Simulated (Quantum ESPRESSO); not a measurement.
# 1T-ZnCl2, 1 layer: a series in the share of short-range exact exchange, part 2 of 3

Wanted: a table for 1T-ZnCl2, 1 layer against the share of short-range exact exchange, and what can be fitted to it.

Quantum ESPRESSO 7.5; plane-wave DFT, PBE, SG15 norm-conserving pseudopotentials.

So far. Step 2 (Variable-cell relaxation of the reference):  The last row is no step: it is a fresh SCF in the final cell with a new plane-wave basis, -23 meV from the row before.

## 3. Ground state, 0

The self-consistent run of this member.

Level of this step: plane-wave DFT, PBE, SG15 norm-conserving pseudopotentials (Quantum ESPRESSO 7.5).

m0.scf.in reads:

```
&control
  prefix = 'm0.scf'
  outdir = './out'
  pseudo_dir = './pseudo'
  calculation = 'scf'
  tprnfor = .true.
/
&system
  ibrav = 0
  nat = 3
  ntyp = 2
  ecutwfc = 60
  ecutrho = 240
  occupations = 'fixed'
  nbnd = 20
/
&electrons
  conv_thr = 1e-08
  mixing_beta = 0.6
  electron_maxstep = 120
/
ATOMIC_SPECIES
  Cl  35.4500  Cl_ONCV_PBE-1.2.upf
  Zn  65.3800  Zn_ONCV_PBE-1.2.upf
CELL_PARAMETERS angstrom
  3.58956081900000 0.00000000000000 0.00000000000000
  -1.79478040900000 3.10865085800000 0.00000000000000
  0.00000000000000 0.00000000000000 17.61184287800000
ATOMIC_POSITIONS crystal
  Cl  0.666666666700 0.333333333300 0.421953954900
  Zn  0.000000000000 0.000000000000 0.500000000000
  Cl  0.333333333300 0.666666666700 0.578046045100
K_POINTS automatic
  9 9 1 0 0 0
```

Launch:

```
> OMP_NUM_THREADS=1 mpirun -n 4 pw.x -nk 4 -in m0.scf.in > m0.scf.out
```

The program printed:

```text
[banner, memory and clock lines left out]
Program PWSCF v.7.5 starts
[citation notice left out]

[...]
Message from routine setup:
[...]
bravais-lattice index     =            0
     lattice parameter (alat)  =       6.7833  a.u.
     unit-cell volume          =    1326.2172 (a.u.)^3
     number of atoms/cell      =            3
     number of atomic types    =            2
     number of electrons       =        34.00
     number of Kohn-Sham states=           20
     kinetic-energy cutoff     =      60.0000  Ry
     charge density cutoff     =     240.0000  Ry
     scf convergence threshold =      1.0E-08
     mixing beta               =       0.6000
     number of iterations used =            8  plain     mixing
     Exchange-correlation= PBE
                           (   1   4   3   4   0   0   0)

[...]
PseudoPot. # 1 for Cl read from file:
     ./pseudo/Cl_ONCV_PBE-1.2.upf
     Pseudo is Norm-conserving, Zval =  7.0
     Generated using ONCVPSP code by D. R. Hamann
     Using radial grid of  602 points,  4 beta functions with:
                l(1) =   0
                l(2) =   0
                l(3) =   1
                l(4) =   1

     PseudoPot. # 2 for Zn read from file:
     ./pseudo/Zn_ONCV_PBE-1.2.upf
     Pseudo is Norm-conserving, Zval = 20.0
     Generated using ONCVPSP code by D. R. Hamann
     Using radial grid of  602 points,  6 beta functions with:
                l(1) =   0
                l(2) =   0
                l(3) =   1
                l(4) =   1
                l(5) =   2
                l(6) =   2

     atomic species   valence    mass     pseudopotential
     Cl                7.00    35.45000     Cl( 1.00)
     Zn               20.00    65.38000     Zn( 1.00)

     12 Sym. Ops., with inversion, found

[...]
number of k points=    12
[...]
Dense  grid:    83277 G-vectors     FFT dimensions: (  36,  36, 180)

     Initial potential from superposition of free atoms

     starting charge      33.9679, renormalised to      34.0000

     negative rho (up, down):  2.031E-04 0.000E+00
     Starting wfcs are random

     per-process dynamical memory:    63.9 Mb

     Self-consistent Calculation

     iteration #  1     ecut=    60.00 Ry     beta= 0.60
     Davidson diagonalization with overlap
     ethr =  1.00E-02,  avg # of iterations = 13.7

     Threshold (ethr) on eigenvalues was too large:
     Diagonalizing with lowered threshold

     Davidson diagonalization with overlap
     ethr =  4.45E-04,  avg # of iterations =  2.2

     negative rho (up, down):  3.949E-05 0.000E+00

     total energy              =    -460.89226389 Ry
     estimated scf accuracy    <       0.14015815 Ry

     iteration #  2     ecut=    60.00 Ry     beta= 0.60
[...]
negative rho (up, down):  2.081E-05 0.000E+00

[...]
total energy              =    -460.93438235 Ry
     estimated scf accuracy    <       0.05987790 Ry

     iteration #  3     ecut=    60.00 Ry     beta= 0.60
[...]
negative rho (up, down):  3.664E-06 0.000E+00

[...]
total energy              =    -460.94601797 Ry
     estimated scf accuracy    <       0.00139422 Ry

     iteration #  4     ecut=    60.00 Ry     beta= 0.60
[...]
negative rho (up, down):  4.942E-07 0.000E+00

[...]
total energy              =    -460.94639299 Ry
     estimated scf accuracy    <       0.00020303 Ry

     iteration #  5     ecut=    60.00 Ry     beta= 0.60
[...]
total energy              =    -460.94641578 Ry
     estimated scf accuracy    <       0.00001669 Ry

     iteration #  6     ecut=    60.00 Ry     beta= 0.60
[...]
total energy              =    -460.94641921 Ry
     estimated scf accuracy    <       0.00000137 Ry

     iteration #  7     ecut=    60.00 Ry     beta= 0.60
[...]
total energy              =    -460.94641953 Ry
     estimated scf accuracy    <       0.00000006 Ry

     iteration #  8     ecut=    60.00 Ry     beta= 0.60
[...]
End of self-consistent calculation

          k = 0.0000 0.0000 0.0000 ( 10469 PWs)   bands (ev):

  -127.7196 -81.8823 -81.8823 -81.8772 -18.0576 -17.2676  -9.0427  -9.0427
    -8.9913  -8.6483  -8.6483  -7.0474  -4.7370  -4.4184  -4.4184  -4.0263
    -4.0263   0.4833   2.5943   3.5950

          k = 0.0000 0.1283 0.0000 ( 10451 PWs)   bands (ev):

  -127.7196 -81.8823 -81.8823 -81.8772 -17.9816 -17.2383  -9.0384  -9.0230
    -8.9462  -8.6633  -8.6534  -7.0777  -4.8967  -4.6599  -4.5828  -4.3308
    -4.0162   0.8515   3.0587   3.6804

[...]
highest occupied, lowest unoccupied level (ev):    -4.0162    0.4833

!    total energy              =    -460.94641955 Ry
     estimated scf accuracy    <          7.5E-09 Ry

     The total energy is the sum of the following terms:
     one-electron contribution =   -1634.50780940 Ry
     hartree contribution      =     812.95205034 Ry
     xc contribution           =     -48.13523523 Ry
     ewald contribution        =     408.74457473 Ry

     convergence has been achieved in   8 iterations

     Forces acting on atoms (cartesian axes, Ry/au):

     atom    1 type  1   force =    -0.00000000    0.00000000    0.00010936
     atom    2 type  2   force =     0.00000000   -0.00000000    0.00000000
     atom    3 type  1   force =     0.00000000    0.00000000   -0.00010936

     Total force =     0.000155     Total SCF correction =     0.000221
     SCF correction compared to forces is large: reduce conv_thr to get better values

[...]
```

The job ended after 14 s (4 MPI ranks of Arm Neoverse V1, shared host; peak memory 0.44 GiB).

Read from the output:

```
free energy                          : -6271.4955 eV
valence top, on the run's zero       : -4.016 eV
conduction bottom, on the run's zero : 0.4833 eV
gap by band count                    : 4.500 eV
```

## 4. Electrostatic potential, 0

plot_num = 11 writes the bare and Hartree potential, from which vacuum levels or, in a crystal, the mean potential are read.

m0.pot.in reads:

```
&inputpp
  prefix = 'm0.scf'
  outdir = './out'
  filplot = 'm0.pot.dat'
  plot_num = 11
/
```

Launch:

```
> OMP_NUM_THREADS=1 mpirun -n 4 pp.x -in m0.pot.in > m0.pot.out
```

The program printed:

```text
[banner, memory and clock lines left out]
Program POST-PROC v.7.5 starts

          URL

     ./out/m0.scf.save/

     IMPORTANT: XC functional enforced from input :
     Exchange-correlation= PBE
                           (   1   4   3   4   0   0   0)
     Any further DFT definition will be discarded
     Please, verify this is what you really want

     Calling punch_plot, plot_num =  11
     Writing data to file  m0.pot.dat
     Message from routine chdens:
     namelist plot not found or invalid, exiting
```

It took 0.75 s on 4 MPI ranks; peak memory 0.09 GiB.

This step gave:

| Item | Value |
| --- | --- |
| potential in the middle of the vacuum, over the valence top | 7.888 eV |

Electrostatic potential energy of an electron; zero at the highest filled level of the SCF mesh. Potential energy, planar mean against z:

```
z (Å)  potential energy, planar mean (eV)
  0.0                                7.89
  0.5                                7.89
  1.0                                7.89
  1.5                                7.89
  2.0                                7.89
  2.5                                7.89
  3.0                                7.89
  3.5                                7.89
  4.0                                7.89
  4.5                                7.89
  5.0                                7.88
  5.5                                7.83
  6.0                                7.56
  6.5                                6.11
  7.0                               -1.30
  7.5                               -13.0
  8.0                               -1.80
  8.5                               -2.58
  9.0                               -3.41
  9.5                               -1.12
 10.0                               -10.9
 10.5                               -4.92
 11.0                                5.28
 11.5                                7.41
 12.0                                7.80
 12.5                                7.87
 13.0                                7.89
 13.5                                7.89
 14.0                                7.89
 14.5                                7.89
 15.0                                7.89
 15.5                                7.89
 16.0                                7.89
 16.5                                7.89
 17.0                                7.89
 17.5                                7.89
```

## 5. Self-consistent run, 0.1

Level of this step: plane-wave DFT, screened hybrid with 0.1 exact exchange, SG15 norm-conserving pseudopotentials (Quantum ESPRESSO 7.5). input_dft overrides the functional of the files.

m1.scf.in is the input of step 3 with these lines changed:

```diff
@@ -1,3 +1,3 @@
 &control
-  prefix = 'm0.scf'
+  prefix = 'm1.scf'
   outdir = './out'
@@ -15,2 +15,8 @@
   nbnd = 20
+  input_dft = 'hse'
+  exx_fraction = 0.1
+  nqx1 = 3
+  nqx2 = 3
+  nqx3 = 1
+  ecutfock = 60
 /
```

Launch:

```
> OMP_NUM_THREADS=1 mpirun -n 4 pw.x -nk 4 -in m1.scf.in > m1.scf.out
```

The program printed:

```text
[banner, memory and clock lines left out]
Program PWSCF v.7.5 starts
[...]
Message from routine setup:
[...]
number of electrons       =        34.00
     number of Kohn-Sham states=           20
     kinetic-energy cutoff     =      60.0000  Ry
     charge density cutoff     =     240.0000  Ry
[...]
number of k points=    12
[...]
Dense  grid:    83277 G-vectors     FFT dimensions: (  36,  36, 180)
[...]
negative rho (up, down):  2.031E-04 0.000E+00
     Starting wfcs are random
[...]
negative rho (up, down):  3.949E-05 0.000E+00
[...]
estimated scf accuracy    <       0.14015815 Ry
[...]
negative rho (up, down):  2.081E-05 0.000E+00
[...]
estimated scf accuracy    <       0.05987790 Ry
[...]
negative rho (up, down):  3.664E-06 0.000E+00
[...]
estimated scf accuracy    <       0.00139422 Ry
[...]
negative rho (up, down):  4.942E-07 0.000E+00
[...]
estimated scf accuracy    <       0.00020303 Ry
[...]
estimated scf accuracy    <       0.00001669 Ry
[...]
estimated scf accuracy    <       0.00000137 Ry
[...]
estimated scf accuracy    <       0.00000006 Ry
[...]
highest occupied, lowest unoccupied level (ev):    -4.0162    0.4833
!    total energy              =    -460.94641955 Ry
     estimated scf accuracy    <          7.5E-09 Ry
     convergence has been achieved in   8 iterations
[...]
estimated scf accuracy    <       0.00022566 Ry
[...]
estimated scf accuracy    <       0.00002205 Ry
[...]
estimated scf accuracy    <       0.00000385 Ry
[...]
estimated scf accuracy    <       0.00000031 Ry
[...]
highest occupied, lowest unoccupied level (ev):    -4.3956    0.6516
!    total energy              =    -460.96486995 Ry
     estimated scf accuracy    <          6.9E-09 Ry
     convergence has been achieved in   5 iterations
[...]
estimated scf accuracy    <       0.00000103 Ry
[...]
estimated scf accuracy    <       0.00000009 Ry
[...]
estimated scf accuracy    <       0.00000002 Ry
[...]
highest occupied, lowest unoccupied level (ev):    -4.3975    0.6583
!    total energy              =    -460.96491591 Ry
     estimated scf accuracy    <          1.1E-09 Ry
     convergence has been achieved in   4 iterations
[...]
highest occupied, lowest unoccupied level (ev):    -4.3976    0.6588
!    total energy              =    -460.96491606 Ry
     estimated scf accuracy    <          6.0E-09 Ry
     convergence has been achieved in   1 iterations
[...]
!!   total energy              =    -460.96491606 Ry
[...]
Total force =     0.004106     Total SCF correction =     0.000131
[...]
```

The job ended after 63 s (4 MPI ranks; peak memory 3.6 GiB).

Numbers from this step:

```
free energy                          : -6271.7472 eV
valence top, on the run's zero       : -4.398 eV
conduction bottom, on the run's zero : 0.6588 eV
gap by band count                    : 5.056 eV
```

## 6. Ground state, 0.3

Level of this step: plane-wave DFT, screened hybrid with 0.3 exact exchange, SG15 norm-conserving pseudopotentials (Quantum ESPRESSO 7.5). input_dft overrides the functional of the files.

m5.scf.in is the input of step 5 with these lines changed:

```diff
@@ -1,3 +1,3 @@
 &control
-  prefix = 'm1.scf'
+  prefix = 'm5.scf'
   outdir = './out'
@@ -16,3 +16,3 @@
   input_dft = 'hse'
-  exx_fraction = 0.1
+  exx_fraction = 0.3
   nqx1 = 3
```

Launch:

```
> OMP_NUM_THREADS=1 mpirun -n 4 pw.x -nk 4 -in m5.scf.in > m5.scf.out
```

The program printed:

```text
[banner, memory and clock lines left out]
Program PWSCF v.7.5 starts
[...]
Message from routine setup:
[...]
number of electrons       =        34.00
     number of Kohn-Sham states=           20
     kinetic-energy cutoff     =      60.0000  Ry
     charge density cutoff     =     240.0000  Ry
[...]
number of k points=    12
[...]
Dense  grid:    83277 G-vectors     FFT dimensions: (  36,  36, 180)
[...]
negative rho (up, down):  2.031E-04 0.000E+00
     Starting wfcs are random
[...]
negative rho (up, down):  3.949E-05 0.000E+00
[...]
estimated scf accuracy    <       0.14015815 Ry
[...]
negative rho (up, down):  2.081E-05 0.000E+00
[...]
estimated scf accuracy    <       0.05987790 Ry
[...]
negative rho (up, down):  3.664E-06 0.000E+00
[...]
estimated scf accuracy    <       0.00139422 Ry
[...]
negative rho (up, down):  4.942E-07 0.000E+00
[...]
estimated scf accuracy    <       0.00020303 Ry
[...]
estimated scf accuracy    <       0.00001669 Ry
[...]
estimated scf accuracy    <       0.00000137 Ry
[...]
estimated scf accuracy    <       0.00000006 Ry
[...]
highest occupied, lowest unoccupied level (ev):    -4.0162    0.4833
!    total energy              =    -460.94641955 Ry
     estimated scf accuracy    <          7.5E-09 Ry
     convergence has been achieved in   8 iterations
[...]
estimated scf accuracy    <       0.00147551 Ry
[...]
estimated scf accuracy    <       0.00012790 Ry
[...]
estimated scf accuracy    <       0.00001964 Ry
[...]
estimated scf accuracy    <       0.00000112 Ry
[...]
estimated scf accuracy    <       0.00000002 Ry
[...]
highest occupied, lowest unoccupied level (ev):    -5.1473    0.9755
!    total energy              =    -461.00612054 Ry
     estimated scf accuracy    <          2.3E-09 Ry
     convergence has been achieved in   6 iterations
[...]
estimated scf accuracy    <       0.00004703 Ry
[...]
estimated scf accuracy    <       0.00000253 Ry
[...]
estimated scf accuracy    <       0.00000037 Ry
[...]
estimated scf accuracy    <       0.00000004 Ry
[...]
highest occupied, lowest unoccupied level (ev):    -5.1647    1.0239
!    total energy              =    -461.00713921 Ry
     estimated scf accuracy    <          6.3E-10 Ry
     convergence has been achieved in   5 iterations
[...]
estimated scf accuracy    <       0.00000140 Ry
[...]
estimated scf accuracy    <       0.00000007 Ry
[...]
estimated scf accuracy    <       0.00000001 Ry
[...]
highest occupied, lowest unoccupied level (ev):    -5.1673    1.0304
!    total energy              =    -461.00716205 Ry
     estimated scf accuracy    <          9.9E-10 Ry
     convergence has been achieved in   4 iterations
[...]
estimated scf accuracy    <       0.00000005 Ry
[...]
highest occupied, lowest unoccupied level (ev):    -5.1677    1.0314
!    total energy              =    -461.00716263 Ry
     estimated scf accuracy    <          3.3E-09 Ry
     convergence has been achieved in   2 iterations
[...]
highest occupied, lowest unoccupied level (ev):    -5.1678    1.0318
!    total energy              =    -461.00716264 Ry
     estimated scf accuracy    <          7.8E-09 Ry
     convergence has been achieved in   1 iterations
[...]
!!   total energy              =    -461.00716264 Ry
[...]
Total force =     0.011446     Total SCF correction =     0.000254
[...]
```

Wall time 93 s (4 MPI ranks); peak memory 3.6 GiB.

Read from the output:

```
free energy                          : -6272.3220 eV
valence top, on the run's zero       : -5.168 eV
conduction bottom, on the run's zero : 1.032 eV
gap by band count                    : 6.200 eV
```

(Part 2 of 3 ends here.)

[Logs are printed without paths, hosts, clocks, repeated set-up lines and the standing remarks that a program may print on its own settings, such as how far it seeks lower states.]

[Hosts, paths, dates, database ids (printed as entryN), source tags and the programs' standing remarks are cut or masked in the printed files.]

[Maps of the electrostatic potential energy from the unnamed code leave out the sawtooth potential of an applied field or a dipole correction, so their vacuum need not be flat; planar profiles and work functions include it.]
